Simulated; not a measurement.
# λ, α²F and ρ(T) of MnV in the B2 ordering, part 2 of 3

Wanted: the electron–phonon coupling λ, α²F(ω) and the phonon-limited resistivity of MnV in the B2 ordering, on meshes from cheap to dear.

DFT PBEsol, scalar-relativistic, plane waves, PAW.

So far. Step 2 (Rough relaxation): The largest force is now zero by symmetry and the largest stress component 0.012 GPa. Step 3 (Relaxing cell and atoms): The largest force is now zero by symmetry and the largest stress component 1.5e-5 GPa, small enough for phonons.

The structure was built from a prototype and need not be the compound's stable phase.

## Step 4: Phonons: q 2×2×2, k 6×6×6

Before any scattering is computed, the phonons show whether the structure is a minimum.

Contents of input.yaml:

```yaml
crystal:
  lattice:
    - [2.8365319846, 0.0, 0.0]
    - [0.0, 2.8365319846, 0.0]
    - [0.0, 0.0, 2.8365319846]
  atoms:
    - { symbol: Mn, position: [0.0, 0.0, 0.0] }
    - { symbol: V, position: [0.5, 0.5, 0.5] }
kpoints:
  mp_grid: { grid: [6, 6, 6] }
hamiltonian:
  xc: pbesol
scf:
  occupations: { method: methfessel_paxton, width: 0.2 }
output:
  eigenvalues: true
phonons:
  method: dfpt
  qmesh: [2, 2, 2]
  temperatures: { t_max: 1000, t_step: 50 }
  qpath:
    path:
      - [[0.0, 0.0, 0.0], [0.0, 0.5, 0.0], [0.5, 0.5, 0.0], [0.0, 0.0, 0.0], [0.5, 0.5, 0.5], [0.0, 0.5, 0.0]]
      - [[0.5, 0.5, 0.5], [0.5, 0.5, 0.0]]
    npoints: 10
```

On the command line:

```sh
> dft run input.yaml --threads 4 --pin off --max-ram 8192MiB --backend cpu --events-out ev --progress --plain --runs-dir out
```

Numbers of over 12 decimals in the logs are rounded to 6 here.

The log of the run:

```text
[...]
Crystal: 2 atoms, lattice volume = 22.822 Å³
Basis set: ecut = 420 eV, 461 PW (Γ), exchange–correlation on 40×40×40 points (8 copies of the dense FFT grid, shifted against one another)
Bands: 18, of which v1, the nominal top of the filled ones, is band 14 counted from 1 (13 counted from 0)
Symmetry: 48 space group operations
k-points: 20 of 216
[...]
SCF iter   1: F=—  HF=-6754.699281 eV  |F-HF|=—  |Δ(HF+E_count)|=         —  Δρ=1.84e-2  dr2=4.80e-2  ethr=1.77e-3  ⟨swp⟩=3.0  Hψ=1244  notcnv=0
[...]
SCF iter   7: F=-6754.687411 eV  HF=-6754.687411 eV  |F-HF|=9.09e-13  |Δ(HF+E_count)|=  4.91e-11  S|Δr|=    0.00e0  Δρ=2.03e-7  dr2=1.53e-12  ethr=1.00e-12  ⟨swp⟩=4.0  Hψ=1656  notcnv=0
SCF 1 converged in 7 iterations: F = -6754.687411 eV  dr2 = 1.53e-12
[...]
SCF iter   2: F=-6754.687411 eV  HF=-6754.687411 eV  |F-HF|=0.00e0  |Δ(HF+E_count)|=  2.18e-10  S|Δr|=    0.00e0  Δρ=1.09e-7  dr2=6.26e-13  ethr=1.00e-12  ⟨swp⟩=3.8  Hψ=1028  notcnv=0
SCF 2 converged in 2 iterations: F = -6754.687411 eV  dr2 = 6.26e-13
phonons: the bands overlap, so this run is a metal and interpolates without the dipole-dipole term. If the crystal is really an insulator or semiconductor, its LO-TO splitting is missing
NSCF: frozen V_eff on 20 k-points
[...]
DFPT response loops at q = (0, 0, 0) (fractional): preconditioner auto → Kerker (q_TF=auto, 2.823 Å⁻¹) (partly filled bands, converged f_vac=0.000); β = 1.00, the filter's whole step (`scf.mixing.beta` (0.50) is not read by the response loops under this deck's `scf.mixing.preconditioner`; to damp them name `kerker` or `kerker_dos`, under which they read `scf.mixing.beta`, and type it under 1.00, their step now; both keys bind the ground state too); Broyden in place of MSR1
[...]
SCF converged after 7 iterations
Stability not checked: this state was not tested for a lower state beside it, because cold or Methfessel-Paxton smearing, or corrected tetrahedra, fill the levels in a way that the test cannot read (fill_not_monotonic; see scf.lower_state_search)
Free energy (F): -6754.687411 eV
[...]
Internal energy: -6754.689798 eV  (E = F + TS)
E sigma→0 (E₀):  -6754.688008 eV
Entropy (-TS):   0.002387 eV (1.194 meV/atom)
Fermi energy:    19.658374 eV
Step filling:    the computed levels leave a gap of 0.1948 eV = 1.0 smearing widths at the electron count; against every level under it full and every level over it empty, smearing changes F+E_penalty+E_count by +1.646 meV and its σ→0 estimate by +1.049 meV
[...]
--- Band table (eV; the first three rows and the last of 20) ---
  k-point 0: bands = [... 10 lower, 15.2488, 18.7206, 18.7206, 18.7206, 20.9033, 20.9033, 22.4944, 22.4944]
  k-point 1: bands = [... 10 lower, 15.5881, 18.6960, 18.6960, 18.9110, 20.4718, 21.0634, 21.7466, 21.7466]
  k-point 2: bands = [... 10 lower, 16.4638, 18.7401, 18.7401, 19.3425, 19.4034, 20.4849, 20.4849, 21.3905]
  k-point 19: bands = [... 10 lower, 17.3373, 17.3422, 17.3422, 17.3422, 20.5076, 20.5076, 22.2438, 22.2438]
--- Phonons (Γ-DFPT): 2 representative perturbations + reference (Σ response iterations 6) ---
  ASR residual: 4.212e-5 → 0.000e0 eV/Å²; symmetrization residual: 1.575e-6 eV/Å²
  ASR residual per site (eV/Å²): 4.21e-5 2.93e-5
  Γ frequencies (cm⁻¹): 0.00 0.00 0.00 233.97 233.97 233.97
--- Phonons (arbitrary-q DFPT): 4 irreducible q on the 2×2×2 mesh ---
  q = [0.0000, 0.0000, 0.0000] (star 1, of the zone-centre solve; hermiticity 5.92e-7, symmetrization 2.37e-12): -0.00 -0.00 0.00 233.97 233.97 233.97
  q = [0.0000, 0.0000, -0.5000] (star 3, 4 solved perturbations in 208 linear systems a pass and spin channel, the states on 64 of 216 k-point pairs; hermiticity 3.19e-8, symmetrization 1.73e-8): 179.85 179.85 223.45 223.45 319.51 394.48
[...]
q = [-0.5000, -0.5000, -0.5000] (star 1, 2 solved perturbations on 40 of 216 k-point pairs; hermiticity 2.95e-10, symmetrization 1.48e-10): 298.26 298.26 298.26 314.89 314.89 314.89
  sum rule: each row above includes the acoustic sum rule's correction from the zone centre's row sums; it moved no ω² by more than (0.46 cm⁻¹)²
  mesh force constants: q→R imaginary residual 7.34e-18; ASR residual 4.212e-5 → 0.000e0 eV/Å²; symmetrization residual 1.066e-14 eV/Å²
  interpolated dispersion: 62 rows × 6 modes
  density of states and harmonic sums: on the 22×22×22 q-mesh, interpolated from the force constants of a 2×2×2 supercell (no non-analytic term)
  largest difference from the sums on the solved wave vectors: F 4.52e-2 eV, S 7.75e-5 and C_V 3.23e-5 eV/K
  zero-point energy: 0.096773 eV/cell   skipped modes (ω ≤ 0): 3   left out of the sums: 4.70e-5 of the cell's modes: C_V's classical limit lies that fraction below 3 k_B per atom; for a crystal, a wire or a layer, F and S can be off by more, and a phonons.interpolated_qmesh denser along its periods is the remedy for the sampling
```

Wall time 8.4 s (4 threads of Arm Neoverse V1, shared host); peak memory 0.47 GiB.

Numbers from this step:

- zero point energy: 0.09677 eV/cell
- share of imaginary modes in the plain interpolation between solved wavevectors: 0
- highest frequency, solved or plainly interpolated: 394.5 cm⁻¹
- Debye temperature (second moment): 495 K

Solved on the 2×2×2 mesh alone; all other wavevectors are interpolated. Phonon branches along the path, in cm⁻¹:

```csv
point,branch 1,branch 2,branch 3,branch 4,branch 5,branch 6
Γ,0,0,0,234,234,234
halfway,120,120,232,232,233,319
X,180,180,224,224,320,394
halfway,184,218,249,264,321,361
M,188,211,282,282,339,339
halfway,151,225,228,258,284,311
Γ,0,0,0,234,234,234
halfway,235,235,261,272,295,295
R,298,298,298,315,315,315
halfway,245,253,262,269,319,338
X,180,180,224,224,320,394
jump to R,298,298,298,315,315,315
halfway,249,268,289,289,329,329
M,188,211,282,282,339,339
```

The phonon branches as a text plot (rows in cm⁻¹):

```
    386 |      ****                                    ***
    370 |     *    *                                  *
    353 |           *                                *
    337 |    *       ******                         *        ****
    321 |   *  *******    ***               *****************
    304 |                  ***           **** ****        **
    288 |     *      ******  **        **** **  ****       ******
    271 |  * *      ***  **** **     ** ****      ***      ***
    255 | *        *       *** **   *******        ***       *
    238 |*****    **          *******  **           ****      *
    222 |     ********   ******                      ** **    ***
    205 |         *   ***              *              **       *
    189 |        *********    *      **                **       *
    173 |      ***        ***  *     **                  *
    156 |  *  *              * *
    140 |    *                      *
    123 |   *                 * *   *
    107 | *                    **
     90 |
     74 |  *                    *  *
     58 |**                      * *
     41 |                        *
     25 |*
      8 |                         *
         Γ      X      M          Γ            R        X|R     M
```

Lowest modes at the softest wavevector of the mesh. Modes at q = (0.000, 0.000, 0.500), with each element's share of the kinetic energy:

```csv
mode,frequency (cm⁻¹),Mn %,V %
1,179.8,0,100
2,179.8,0,100
3,223.5,100,0
4,223.5,100,0
5,319.5,100,0
6,394.5,0,100
```

Displacements in mode 2 (179.8 cm⁻¹), the largest set to 1, in the home cell:
```
Mn1  0.00  0.00  0.00
V2   1.00 -0.10  0.00
```

Displacements in mode 3 (223.5 cm⁻¹), the largest set to 1, in the home cell:
```
Mn1 0.00 1.00 0.00
V2  0.00 0.00 0.00
```

Among the solved wavevectors the lowest mode, translations apart, is 180 cm⁻¹, so these are real on this k mesh.

## Step 5: Coupling and resistivity: q 2×2×2, k 6×6×6, scattering 8×8×8

A first run on coarse meshes.

input.yaml, as its differences from that of step 4:

```diff
@@ -25 +25,5 @@
     npoints: 10
+  electrical_resistivity:
+    mesh: [8, 8, 8]
+    temperatures: [20.0, 50.0, 77.0, 100.0, 150.0, 200.0, 300.0, 400.0, 600.0, 800.0]
+  electron_occupations: "off"
```

The log of the run:

```text
[...]
Crystal: 2 atoms, lattice volume = 22.822 Å³
Basis set: ecut = 420 eV, 461 PW (Γ), exchange–correlation on 40×40×40 points (8 copies of the dense FFT grid, shifted against one another)
Bands: 18, of which v1, the nominal top of the filled ones, is band 14 counted from 1 (13 counted from 0)
Symmetry: 48 space group operations
k-points: 20 of 216
[...]
SCF iter   1: F=—  HF=-6754.699281 eV  |F-HF|=—  |Δ(HF+E_count)|=         —  Δρ=1.84e-2  dr2=4.80e-2  ethr=1.77e-3  ⟨swp⟩=3.0  Hψ=1244  notcnv=0
[...]
SCF iter   7: F=-6754.687411 eV  HF=-6754.687411 eV  |F-HF|=9.09e-13  |Δ(HF+E_count)|=  4.91e-11  S|Δr|=    0.00e0  Δρ=2.03e-7  dr2=1.53e-12  ethr=1.00e-12  ⟨swp⟩=4.0  Hψ=1656  notcnv=0
SCF 1 converged in 7 iterations: F = -6754.687411 eV  dr2 = 1.53e-12
[...]
SCF iter   2: F=-6754.687411 eV  HF=-6754.687411 eV  |F-HF|=0.00e0  |Δ(HF+E_count)|=  2.18e-10  S|Δr|=    0.00e0  Δρ=1.09e-7  dr2=6.26e-13  ethr=1.00e-12  ⟨swp⟩=3.8  Hψ=1028  notcnv=0
SCF 2 converged in 2 iterations: F = -6754.687411 eV  dr2 = 6.26e-13
[...]
SCF iter   1: F=—  HF=-6754.699281 eV  |F-HF|=—  |Δ(HF+E_count)|=         —  Δρ=1.84e-2  dr2=4.80e-2  ethr=1.77e-3  ⟨swp⟩=3.0  Hψ=1244  notcnv=0
[...]
SCF iter   7: F=-6754.687411 eV  HF=-6754.687411 eV  |F-HF|=9.09e-13  |Δ(HF+E_count)|=  4.91e-11  S|Δr|=    0.00e0  Δρ=2.02e-7  dr2=1.52e-12  ethr=1.00e-12  ⟨swp⟩=1.9  Hψ=1064  notcnv=0
SCF 3 converged in 7 iterations: F = -6754.687411 eV  dr2 = 1.52e-12
[...]
SCF converged after 7 iterations
[...]
Free energy (F): -6754.687411 eV
[...]
Internal energy: -6754.689798 eV  (E = F + TS)
E sigma→0 (E₀):  -6754.688008 eV
Entropy (-TS):   0.002387 eV (1.194 meV/atom)
Fermi energy:    19.658374 eV
[...]
--- Band table (eV; the first three rows and the last of 20) ---
  k-point 0: bands = [... 10 lower, 15.2488, 18.7206, 18.7206, 18.7206, 20.9033, 20.9033, 22.4944, 22.4944]
  k-point 1: bands = [... 10 lower, 15.5881, 18.6960, 18.6960, 18.9110, 20.4718, 21.0634, 21.7466, 21.7466]
  k-point 2: bands = [... 10 lower, 16.4638, 18.7401, 18.7401, 19.3425, 19.4034, 20.4849, 20.4849, 21.3905]
  k-point 19: bands = [... 10 lower, 17.3373, 17.3422, 17.3422, 17.3422, 20.5076, 20.5076, 22.2438, 22.2438]
[...]
ASR residual: 4.295e-5 → 0.000e0 eV/Å²; symmetrization residual: 2.321e-8 eV/Å²
  ASR residual per site (eV/Å²): 4.30e-5 2.77e-5
  Γ frequencies (cm⁻¹): 0.00 0.00 0.00 233.97 233.97 233.97
--- Phonons (arbitrary-q DFPT): 4 irreducible q on the 2×2×2 mesh ---
[...]
interpolated dispersion: 62 rows × 6 modes
[...]
--- Electrical resistivity: potentials and phonons of a 2×2×2 supercell ---
  scattering by harmonic phonons alone, with no dipole-dipole term; scattering by other electrons, impurities, surfaces and spin disorder is left out, and so is spin–orbit coupling
  the resistivity is that of a variational response, whose dependence on the energy is improved iteratively
  at the Fermi level of each mesh (of a tensor a third of its trace):
           mesh   spin    states/(eV spin)  plasma energy (eV)         λ      λ_tr    ħω_log (meV)
          8×8×8                     0.3663              4.9445    0.2026    0.1875          30.428
          4×4×4                     0.3017              3.7886    0.1664    0.1450          31.108
  resistivity on the deck's mesh, µΩ·cm:
     T (K)       trace/3  mesh converged            xx            yy            zz    lowest order   relaxation time
     20.00     1.9947e-4              no     1.9947e-4     1.9947e-4     1.9947e-4       9.9944e-4         2.6567e-4
     50.00     5.2432e-2              no     5.2432e-2     5.2432e-2     5.2432e-2       9.5314e-2         5.9753e-2
     77.00     3.5581e-1              no     3.5581e-1     3.5581e-1     3.5581e-1       5.4129e-1         3.7484e-1
    100.00     8.6812e-1              no     8.6812e-1     8.6812e-1     8.6812e-1        1.1813e0         9.0046e-1
    150.00      2.4241e0              no      2.4241e0      2.4241e0      2.4241e0        2.9020e0          2.5011e0
    200.00      4.1147e0              no      4.1147e0      4.1147e0      4.1147e0        4.6964e0          4.2435e0
    300.00      7.3495e0              no      7.3495e0      7.3495e0      7.3495e0        8.1765e0          7.5763e0
    400.00      1.0441e1              no      1.0441e1      1.0441e1      1.0441e1        1.1584e1          1.0757e1
    600.00      1.6652e1              no      1.6652e1      1.6652e1      1.6652e1        1.8518e1          1.7131e1
    800.00      2.3075e1              no      2.3075e1      2.3075e1      2.3075e1        2.5785e1          2.3701e1
  mean free path at 20 K (of a tensor a third of its trace): 2442494 nm by what each carries, 575975 by the Fermi surface alone
  Hall coefficient in a weak field at 20 K (a third of the trace): -6.958e-9 m³/C (how far it moves between the two finest meshes is not known); by each state's relaxation time: -5.867e-9 m³/C; by a constant relaxation time: 3.683e-10 m³/C
[...]
the resistivity times a path that all electrons share, by the Fermi surface of the deck's mesh alone (a third of the trace): 1.149e-15 Ω·m²
  not converged in the mesh (λ; λ_tr; the resistivity at 20 K by 66.98 %; the resistivity at 50 K by 56.72 %; the resistivity at 77 K by 105.37 %; the resistivity at 100 K by 139.45 %; the resistivity at 150 K by 160.69 %; the resistivity at 200 K by 144.56 %; the resistivity at 300 K by 163.56 %; the resistivity at 400 K by 130.79 %; the resistivity at 600 K by 111.30 %; the resistivity at 800 K by 89.57 %): between [...]
  vibrations of 8 cells: unjudged by the run; compare a larger repeat
  the changes of the potential over all sites missed a rigid shift's by 0.00 % (the site terms' by 0.01 %)
  between the force constants' wavevectors the phonons are obtained by Fourier interpolation alone: phonons.electron_occupations is off
```

Run time: 19 s. Hardware: 4 threads; peak memory 0.51 GiB.

Numbers from this step:

```yaml
resistivity_at_300_k: 7.349 μΩ cm
coupling_constant_lambda: 0.2026
density_of_states_at_the_fermi_level: 0.3663 states/eV a spin and cell
log_mean_phonon_energy_omega_log: 30.43 meV
transport_coupling_constant_lambda_tr: 0.1875, 0.1875, 0.1875 (xx, yy, zz)
drude_plasma_energy: 4.945, 4.945, 4.945 eV (xx, yy, zz)
resistivity_times_mean_free_path: 11.49, 11.49, 11.49 × 10⁻¹⁶ Ω m² (xx, yy, zz)
second_moment_phonon_energy_omega: 31.84 meV, from the broadened α²F curve
coupling_lambda_by_branch: 0.04, 0.0347, 0.025, 0.0343, 0.0374, 0.0311 (branches by rank of frequency)
```

Phonon-limited, linearised Boltzmann equation on a 8x8x8 mesh. The resistivity, along x by temperature:

```csv
temperature (K),"resistivity, along x (μΩ cm)"
20,2.0e-4
50,0.0524
77,0.356
100,0.868
150,2.42
200,4.12
300,7.35
400,10.4
600,16.6
800,23.1
```

By its own test the run is not converged in the mesh. λ = 0.203 and 7.35 μΩ cm at 300 K. The run's own test puts 164 % between its two finest meshes on the component of the resistivity at 300 K that moves most, so it is not converged. By the run's own test λ moves by 18 % between its two finest scattering meshes.

## Step 6: Electron–phonon run: q 2×2×2, k 8×8×8, scattering 12×12×12

The next rung changes the k mesh of the density and its response; the scattering mesh, which samples the Fermi surface.

input.yaml, as its differences from that of step 5:

```diff
@@ -9,3 +9,3 @@
 kpoints:
-  mp_grid: { grid: [6, 6, 6] }
+  mp_grid: { grid: [8, 8, 8] }
 hamiltonian:
@@ -26,4 +26,3 @@
   electrical_resistivity:
-    mesh: [8, 8, 8]
+    mesh: [12, 12, 12]
     temperatures: [20.0, 50.0, 77.0, 100.0, 150.0, 200.0, 300.0, 400.0, 600.0, 800.0]
-  electron_occupations: "off"
```

The log of the run:

```text
[...]
Crystal: 2 atoms, lattice volume = 22.822 Å³
Basis set: ecut = 420 eV, 461 PW (Γ), exchange–correlation on 40×40×40 points (8 copies of the dense FFT grid, shifted against one another)
Bands: 18, of which v1, the nominal top of the filled ones, is band 14 counted from 1 (13 counted from 0)
Symmetry: 48 space group operations
k-points: 35 of 512
[...]
400.00      8.8297e0              no      8.8297e0      8.8297e0      8.8297e0        9.8963e0          9.0668e0
    600.00      1.4289e1              no      1.4289e1      1.4289e1      1.4289e1        1.6364e1          1.4653e1
    800.00      2.0174e1              no      2.0174e1      2.0174e1      2.0174e1        2.3686e1          2.0650e1
[...]
vibrations of 8 cells: unjudged by the run; compare a larger repeat
[...]
[key lines of the parts left out:]
SCF converged after 8 iterations
Free energy (F): -6754.685087 eV
Fermi energy:    19.662759 eV
```

Elapsed: 36 s, on 4 threads; peak memory 0.66 GiB; 2.2 min of CPU time.

Numbers from this step:

| Quantity | Value |
| --- | --- |
| zero point energy | 0.09556 eV/cell |
| highest frequency, solved or plainly interpolated | 386.7 cm⁻¹ |
| Debye temperature (second moment) | 489 K |
| resistivity at 300 K | 6.196 μΩ cm |
| coupling constant λ | 0.1633 |
| density of states at the Fermi level | 0.3008 states/eV a spin and cell |
| log mean phonon energy ħω_log | 29.75 meV |
| transport coupling constant λ_tr | 0.1473, 0.1473, 0.1473 (xx, yy, zz) |
| Drude plasma energy | 4.782, 4.782, 4.782 eV (xx, yy, zz) |
| resistivity times mean free path | 12.91, 12.91, 12.91 × 10⁻¹⁶ Ω m² (xx, yy, zz) |
| second-moment phonon energy ħω₂ | 31.55 meV, from the broadened α²F curve |
| coupling λ by branch | 0.0337, 0.0244, 0.0178, 0.0309, 0.0313, 0.0252 (branches by rank of frequency) |

The Eliashberg function α²F has structure finer than the step of the table below, so its rows give means over 1 meV, whole bins alone (the curve runs from 0.187 to 47.8 meV). Peaks (meV: height): α²F 30.9: 0.230, 33.5: 0.173, 35.4: 0.187, 38.4: 0.246; α²F tr 29.0: 0.163, 30.9: 0.179, 33.5: 0.144, 35.4: 0.177, 38.4: 0.246.

Eliashberg function α²F against phonon energy; means over each step:

```csv
phonon energy (meV),α²F,α²F tr
3,1.6e-5,0
4,1.4e-4,3.8e-5
5,3.2e-4,1.3e-4
6,7.4e-4,3.0e-4
7,0.00102,5.2e-4
8,0.00135,8.1e-4
9,0.00175,0.00132
10,0.00218,0.00209
11,0.00301,0.00326
12,0.00393,0.00480
13,0.00446,0.00623
14,0.00509,0.00762
15,0.00561,0.00868
16,0.00587,0.00897
17,0.00590,0.00869
18,0.00600,0.00836
19,0.00711,0.00924
20,0.0107,0.0131
21,0.0223,0.0275
22,0.0415,0.0475
23,0.0583,0.0532
24,0.0571,0.0461
25,0.0484,0.0441
26,0.0750,0.0624
27,0.122,0.0889
28,0.128,0.122
29,0.149,0.152
30,0.164,0.149
31,0.213,0.168
32,0.165,0.130
33,0.142,0.117
34,0.140,0.117
35,0.153,0.136
36,0.105,0.101
37,0.0818,0.0737
38,0.162,0.158
39,0.165,0.148
40,0.0842,0.0581
41,0.0659,0.0459
42,0.0406,0.0349
43,0.0285,0.0285
44,0.0202,0.0226
45,0.0118,0.0146
46,0.00587,0.00876
47,0.00262,0.00460
```

By its own test the run is not converged in the mesh. λ = 0.163 and 6.20 μΩ cm at 300 K, against 0.203 and 7.35 in the run with q 2×2×2, k 6×6×6, scattering 8×8×8 (-19.4 % and -15.7 %). N(E_F) moves by -17.9 % and the coupling-weighted phonon energy by -0.9 %; λ goes as N/ω², which would give -16.4 % if the matrix elements stayed. The run's own test puts 83 % between its two finest meshes on the component of the resistivity at 300 K that moves most, more than that change. By the run's own test λ moves by 9 % between its two finest scattering meshes.

[end of part 2 of 3]

[Logs are printed without paths, hosts, clocks, repeated set-up lines and the standing remarks that a program may print on its own settings, such as how far it seeks lower states.]

[Hosts, paths, dates, database ids (printed as entryN), source tags and the programs' standing remarks are cut or masked in the printed files.]
